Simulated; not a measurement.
Computed results, one entry a study.

### How settings change the result for random alloy of the zinc-blende GaP-GaAs line, x = 0.875 (64 atoms)

The cell holds 64 atoms: 32 Ga, 28 As and 4 P. Its edges and angles: a = 11.440 Å, b = 11.440 Å, c = 11.440 Å, α = 90.0°, β = 90.0°, γ = 90.0°. It derives from GaP and GaAs. zinc-blende GaP-GaAs: 64 atoms, 28 of 32 P sites given to As at random, cell and internal coordinates interpolated linearly between the end members (Vegard's rule); not relaxed, displaced by a Gaussian of 0.02 A. Lattice constants are starting values near those of PBE.

| Item | Value |
| --- | --- |
| method | Kohn-Sham DFT, PBE, PAW (set soft_2), plane waves (and 1 further level or step) |
| program | unnamed code |
| settings of one run | cutoff 420 eV, 1×1×1 k-mesh, fixed occupations, threads 4, repeats 1×1×1, PAW set soft 2 |
| cost | 8 runs, 9.3 min in all on 4 threads of Arm Neoverse V2, shared host (the runs of this entry) |
| notes | One k-point samples the zone, so gaps and level spacings can miss the band edges. The change to dispersion D3(BJ) moves the forces by 0.64 meV/Å r.m.s. (0.25 %). Left aside here: spin polarised (0.002 meV/Å). The geometry was built by rule, was displaced at random and isn’t relaxed at this level: its force components are 0.26 eV/Å r.m.s. The host structure and its lattice constant were typed by rule, without a check against the phase diagram. Only the Γ point is sampled in the main run, in a cell whose shortest periodic width is 11 Å. |
| free energy per atom | -4063.5543 eV/atom |
| density | 4.939 g/cm³ |
| pressure | 0.02625 GPa |
| r.m.s. force component | 0.2567 eV/Å |
| spacing of highest filled and lowest empty level | 0.2629 eV |
| wall time of the 7 DFT runs | 9.3 min |

Tightening the reference moves its forces by 0.028 % with a cutoff of 600 eV, 2.8 % with the k-mesh 2×2×2 and 6.0e-4 % with the preset high at the same cutoff, so it isn't converged in k-sampling. Of the other numerical variants, cutoff 300 eV (1.6 %) lies over 1 %. Accuracy high had no effect here: forces stay within 0.002 meV/Å and the energy within 0.002 meV/atom.

[Hosts, paths, dates, database ids (printed as entryN), source tags and the programs' standing remarks are cut or masked in the printed files.]
